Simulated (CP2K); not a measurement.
The C K edge of diethyl ether was computed by TDDFT (CP2K XAS_TDP, aug-cc-pVDZ, TDA) at these levels: PBEh(45%), PBEh(45%) + GW2X and PBEh(60%). The first three lines of C1 (bonded to C and 3 H) with a strength over 0.0015, energy in eV and strength:

```
run           first          second           third
  1  288.30 (0.011)  288.95 (0.031)  289.03 (0.031)
  2  290.02 (0.006)  290.76 (0.014)  290.80 (0.015)
  3  283.56 (0.006)  284.31 (0.014)  284.34 (0.015)
```

Question: Which run is which?

Run 1: PBEh(60%) (60 % exact exchange). Run 2: PBEh(45%) + GW2X (45 % exact exchange). Run 3: PBEh(45%) (45 % exact exchange). Self-interaction lifts the core level, so the uncorrected lines rise with the share of exact exchange. The GW2X run keeps the spacings of its parent: 0.74 eV between the first two lines in run 2, 0.75 eV in run 3. Its shift is +6.46 eV, since the Kohn–Sham level at this share of exchange lies that far above the quasiparticle level.

Wall times of the underlying runs (CP2K, core-level spectrum, C4H10O, 15 atoms, basis aug-cc-pVDZ), all on 2 threads of Arm Neoverse V1, shared host:

| level | runs | wall time |
| --- | --- | --- |
| PBEh(45%), all-electron | 2 | 35 to 97 s each |
| PBEh(60%), all-electron | 1 | 1.7 min |

[Banner, clock and machine lines of the logs are left out without a mark of their own.]

[Logs are printed without paths, hosts, clocks, repeated set-up lines and the standing remarks that a program may print on its own settings, such as how far it seeks lower states.]

[Hosts, paths, dates, database ids (printed as entryN), source tags and the programs' standing remarks are cut or masked in the printed files.]
